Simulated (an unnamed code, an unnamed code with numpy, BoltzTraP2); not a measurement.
# BaCaTe2 (invented, alpha-NaFeO2 type): band edges, effective masses and transport, part 3 of 3

How do electrons and holes move in BaCaTe2 (invented, alpha-NaFeO2 type)? Find the band edges, their curvature and the transport coefficients against doping.

unnamed code; DFT PBEsol, scalar-relativistic, plane waves, PAW.

So far, gap on the ground-state mesh (eV): step 2 (a first look on a coarse mesh) 1.60; step 3 (rough relaxation) 1.28; step 4 (relaxing the structure) 1.31; step 5 (tight relaxation) 1.32. Also hole density-of-states mass at 300 K (m_e): step 8 (transport from the interpolated bands) 0.481.

### 9. The same bands in BoltzTraP2

A public code on the same bands checks the own sums.

This step: DFT PBEsol, scalar-relativistic, plane waves, PAW; rigid bands, constant relaxation time (BoltzTraP2 26.3.1).

Launch:

```console
$ btp2 -vv -n 2 interpolate -m 8 -e -0.1 -E 0.1 boltztrap.boltztrap
$ btp2 -vv -n 2 integrate interpolation.bt2 250:800:250
```

Numbers of over 12 decimals in the logs are rounded to 6 here.

The log of the run:

```text
[... loader messages cut ...]
INFO    │ successfully loaded a VASP calculation
INFO    │ Fermi energy: 0.283380
INFO    │ Number of independent second-order linear response tensors: 2
INFO    │ Nvalence (before BANDANA) = 52.0
INFO    │ BANDANA output
INFO    │ 20 0.149896 0.186548 True
INFO    │ 21 0.171548 0.221536 True
INFO    │ 22 0.190408 0.228867 True
INFO    │ 23 0.201098 0.256407 True
INFO    │ 24 0.211416 0.256407 True
INFO    │ 25 0.220324 0.259765 True
INFO    │ 26 0.306998 0.381881 True
INFO    │ 27 0.348734 0.398664 True
INFO    │ 28 0.364614 0.422899 True
INFO    │ 29 0.365219 0.433350 True
INFO    │ Nvalence (after BANDANA chops off low and high lying bands) = 12.0
INFO    │ there are 580 irreducible k points in the input
INFO    │ 4640 irreducible k points have been requested
INFO    │ 12 unique rotations
INFO    │ 55680 total k points in the sphere
INFO    │ 4848 irreducible k points have been generated
INFO    │ the interpolation took 1.54 s
INFO    │ about to save the results to <dir>
INFO    │ saving the results took 0.215 s
INFO    │ successfully loaded a BT2 calculation
INFO    │ Fermi energy: 0.283380
INFO    │ sucessfully loaded interpolation.bt2
INFO    │ rebuilding the bands took 1.48 s
INFO    │ computing the DOS took 1.17 s
INFO    │ smoothing the DOS took 0.000547 s
INFO    │ Temperatures: [250. 500. 750.]
INFO    │ Fermi level from DFT: 0.283380
INFO    │ Refined Fermi level: 0.283396
INFO    │ Intrinsic chemical potential for each T: [0.28339643 0.28339643 0.28339643]
INFO    │ Chemical potentials: [0.17188295 0.17227839 0.17267383 0.17306927 0.1734647  0.17386014
INFO    │  ...
INFO    │ computing the FD moments took 0.152 s
INFO    │ trace output file: interpolation.trace
INFO    │ conductivity/seebeck output file: interpolation.condtens
INFO    │ Hall coefficient output file: interpolation.halltens
INFO    │ JSON output file: interpolation.btj
```

Run time: 7.5 s. Hardware: 2 threads of Arm Neoverse V2, shared host; peak memory 1.4 GiB; 9.9 s of CPU time.

Resolved: 1.6 or more steps of the interpolation mesh to the thermal or Fermi wavevector, and some 400 points in the thermal shell; interpolated between the rows of .condtens and .halltens to the stated doping; y agrees with x. Transport, by row:

| T (K) | doping (cm^-3, + holes) | mu - E_VBM (eV) | S x (uV/K) | S z (uV/K) | sigma/tau x (1/(Ω m s)) | sigma/tau z (1/(Ω m s)) | kappa_e/tau x (W/(m K s)) | kappa_e/tau z (W/(m K s)) | R_H xyz, B along z (cm³/C) | resolved by the mesh |
| --- | --- | --- | --- | --- | --- | --- | --- | --- | --- | --- |
| 250 | -1.00e21 | 1.645 | -23.9 | -23.5 | 6.55e19 | 6.65e19 | 3.93e14 | 4.04e14 | -0.00549 | yes |
| 250 | -3.00e20 | 1.452 | -53.7 | -52.7 | 2.15e19 | 2.24e19 | 1.24e14 | 1.29e14 | -0.0182 | yes |
| 250 | -1.00e20 | 1.364 | -100.5 | -100 | 7.50e18 | 7.91e18 | 4.02e13 | 4.22e13 | -0.0548 | yes |
| 250 | -3.00e19 | 1.31 | -179 | -177.7 | 2.29e18 | 2.44e18 | 1.13e13 | 1.20e13 | -0.185 | no |
| 250 | -1.00e19 | 1.278 | -264.4 | -263.1 | 7.68e17 | 8.20e17 | 3.68e12 | 3.90e12 | -0.557 | yes |
| 250 | -1.00e18 | 1.224 | -458.1 | -456.6 | 7.72e16 | 8.26e16 | 3.62e11 | 3.85e11 | -5.56 | yes |
| 250 | 1.00e18 | 0.0372 | 406.4 | 360 | 4.41e16 | 8.72e16 | 3.04e11 | 4.28e11 | 6.52 | yes |
| 250 | 1.00e19 | -0.0209 | 232.6 | 183.3 | 4.35e17 | 7.64e17 | 3.01e12 | 4.18e12 | 0.656 | yes |
| 250 | 3.00e19 | -0.0582 | 172.6 | 126.9 | 1.30e18 | 1.89e18 | 8.70e12 | 1.15e13 | 0.225 | yes |
| 250 | 1.00e20 | -0.1122 | 118.7 | 95.2 | 4.47e18 | 4.75e18 | 2.59e13 | 3.01e13 | 0.0738 | yes |
| 250 | 3.00e20 | -0.1832 | 68.2 | 66.8 | 1.31e19 | 1.22e19 | 7.39e13 | 7.20e13 | 0.0273 | yes |
| 250 | 1.00e21 | -0.3175 | 33.6 | 34.9 | 3.72e19 | 3.58e19 | 2.21e14 | 2.13e14 | 0.0081 | yes |
| 500 | -1.00e21 | 1.64 | -48 | -47.6 | 6.48e19 | 6.62e19 | 7.53e14 | 7.71e14 | -0.0055 | yes |
| 500 | -3.00e20 | 1.443 | -99.6 | -98.1 | 2.12e19 | 2.20e19 | 2.26e14 | 2.34e14 | -0.0183 | yes |
| 500 | -1.00e20 | 1.344 | -169.4 | -167.8 | 7.31e18 | 7.67e18 | 7.24e13 | 7.53e13 | -0.0549 | yes |
| 500 | -3.00e19 | 1.273 | -262.4 | -260.8 | 2.23e18 | 2.35e18 | 2.11e13 | 2.20e13 | -0.184 | yes |
| 500 | -1.00e19 | 1.219 | -353.7 | -352 | 7.46e17 | 7.87e17 | 6.94e12 | 7.25e12 | -0.552 | yes |
| 500 | -1.00e18 | 1.117 | -550.5 | -548.8 | 7.47e16 | 7.89e16 | 6.90e11 | 7.21e11 | -5.52 | yes |
| 500 | 1.00e18 | 0.1402 | 560.2 | 513.4 | 4.34e16 | 5.69e16 | 5.19e11 | 6.78e11 | 7.26 | yes |
| 500 | 1.00e19 | 0.0378 | 366.7 | 323.4 | 4.34e17 | 5.48e17 | 5.09e12 | 6.58e12 | 0.732 | yes |
| 500 | 3.00e19 | -0.0159 | 280.6 | 244.1 | 1.30e18 | 1.54e18 | 1.47e13 | 1.86e13 | 0.248 | yes |
| 500 | 1.00e20 | -0.085 | 194.8 | 174.7 | 4.31e18 | 4.50e18 | 4.59e13 | 5.34e13 | 0.0774 | yes |
| 500 | 3.00e20 | -0.1681 | 124.7 | 121.7 | 1.25e19 | 1.20e19 | 1.31e14 | 1.35e14 | 0.0272 | yes |
| 500 | 1.00e21 | -0.3078 | 67.2 | 70.8 | 3.60e19 | 3.48e19 | 4.08e14 | 4.04e14 | 0.00823 | yes |
| 750 | -1.00e21 | 1.632 | -71.4 | -70.5 | 6.40e19 | 6.54e19 | 1.07e15 | 1.09e15 | -0.0055 | yes |
| 750 | -3.00e20 | 1.427 | -137.2 | -135.6 | 2.08e19 | 2.15e19 | 3.15e14 | 3.24e14 | -0.0183 | yes |
| 750 | -1.00e20 | 1.313 | -216.6 | -214.8 | 7.13e18 | 7.43e18 | 1.02e14 | 1.05e14 | -0.055 | yes |
| 750 | -3.00e19 | 1.219 | -314.2 | -312.3 | 2.16e18 | 2.26e18 | 3.01e13 | 3.11e13 | -0.183 | yes |
| 750 | -1.00e19 | 1.143 | -407.1 | -405.1 | 7.24e17 | 7.58e17 | 9.98e12 | 1.03e13 | -0.551 | yes |
| 750 | -1.00e18 | 0.9925 | -604.6 | -602.7 | 7.25e16 | 7.59e16 | 9.94e11 | 1.03e12 | -5.51 | yes |
| 750 | 1.00e18 | 0.2714 | 633.4 | 607.9 | 4.14e16 | 4.58e16 | 6.44e11 | 7.94e11 | 7.77 | yes |
| 750 | 1.00e19 | 0.1208 | 436.5 | 412.7 | 4.13e17 | 4.52e17 | 6.39e12 | 7.81e12 | 0.78 | yes |
| 750 | 3.00e19 | 0.0461 | 344.8 | 324.2 | 1.24e18 | 1.32e18 | 1.89e13 | 2.27e13 | 0.262 | yes |
| 750 | 1.00e20 | -0.0433 | 249.1 | 236.7 | 4.07e18 | 4.15e18 | 6.12e13 | 7.00e13 | 0.08 | yes |
| 750 | 3.00e20 | -0.1416 | 169.7 | 167.7 | 1.17e19 | 1.14e19 | 1.77e14 | 1.88e14 | 0.0274 | yes |
| 750 | 1.00e21 | -0.2902 | 99.8 | 104.6 | 3.43e19 | 3.35e19 | 5.53e14 | 5.59e14 | 0.00839 | yes |

### 10. Transport again, with the gap or the interpolation changed

Another number of star functions tests whether the interpolation has settled.

This step: DFT PBEsol, scalar-relativistic, plane waves, PAW (unnamed code with numpy post-processing).

This step gave:

```
hole density-of-states mass at 300 K     : 0.484 m_e, all valleys
electron density-of-states mass at 300 K : 0.938 m_e, all valleys; rough where light
```

Mean of the diagonal. Seebeck coefficient against n-type doping:

| n-type doping (cm^-3) | 300 K (μV/K) | 600 K (μV/K) | 900 K (μV/K) |
| --- | --- | --- | --- |
| 1.0e17 | -677 | -771 | -748 |
| 1.0e18 | -479 | -573 | -627 |
| 3.0e18 | -385 | -479 | -533 |
| 1.0e19 | -284 | -376 | -430 |
| 3.0e19 | -197 | -284 | -337 |
| 1.0e20 | -116 | -189 | -238 |
| 3.0e20 | -63 | -115 | -156 |
| 1.0e21 | -28.6 | -57.2 | -84.4 |

Mean of the diagonal. Table of Seebeck coefficient by p-type doping:

| p-type doping (cm^-3) | 300 K (μV/K) | 600 K (μV/K) | 900 K (μV/K) |
| --- | --- | --- | --- |
| 1.0e17 | 625 | 778 | 640 |
| 1.0e18 | 428 | 580 | 655 |
| 3.0e18 | 338 | 486 | 563 |
| 1.0e19 | 248 | 386 | 461 |
| 3.0e19 | 182 | 298 | 369 |
| 1.0e20 | 127 | 212 | 273 |
| 3.0e20 | 81 | 143 | 193 |
| 1.0e21 | 41 | 81.9 | 120 |

The hot, lightly doped rows show conduction by both carriers. Its onset is set by the gap, which a semilocal level does not get right.

Settings: bands on 18×18×18 points, 674 star functions (1 a point), sums on 70×70×70; no shift of the gap.

For p-type 1e18 cm⁻³ at 900 K the Seebeck coefficient goes from 656 to 655 µV/K.

### 11. Outcome

* gap: 1.285 eV, indirect
* valence-band maximum: Γ
* conduction-band minimum: F
* electron masses (mₑ): 0.244, 0.262, 1.35
* electron valleys: 3
* hole masses (mₑ): 0.18, 0.509, 0.509
* Seebeck coefficient at 300 K, n-type 1e19 cm⁻³ (x, y, z): -286, -286, -288 µV/K
* Seebeck coefficient at 300 K, p-type 1e19 cm⁻³ (x, y, z): 268, 268, 216 µV/K

In words: BaCaTe2 (invented, alpha-NaFeO2 type) has an indirect gap of 1.29 eV at this level, from Γ to F, with conductivity masses of 0.35 mₑ (from the curvature) for electrons and 0.32 mₑ for holes. The conduction valley is strongly anisotropic: its heaviest mass is 5.5 times its lightest. At 1e20 cm⁻³ and 300 K the power factor over τ is larger for electrons, by a factor of 1.4; equal relaxation times are assumed, which favours heavy bands. Between 1e17 and 1e18 cm⁻³ the Seebeck coefficient of holes falls by 196 µV/K, the (k/e) ln 10 = 198 µV/K a decade of a non-degenerate gas. At 300 K and 1e18 cm⁻³ the holes give a Lorenz number of 2.44e-8 V²/K², against 1.86e-8 for one parabolic band: non-parabolic or further bands raise it, and so does an edge that the interpolation resolves poorly, so the value is rough. Semilocal functionals usually give gaps that are too small, and light masses that are too light along with them. Spin–orbit coupling is left out, which can shift and split bands of the heavier elements. The structure was built on a prototype and is not known to exist; its stability against other structures was not tested.

[Launcher and loader lines and one remark on files are left out of these logs.]

[Logs are printed without paths, hosts, clocks, repeated set-up lines and the standing remarks that a program may print on its own settings, such as how far it seeks lower states.]

[Hosts, paths, dates, database ids (printed as entryN), source tags and the programs' standing remarks are cut or masked in the printed files.]
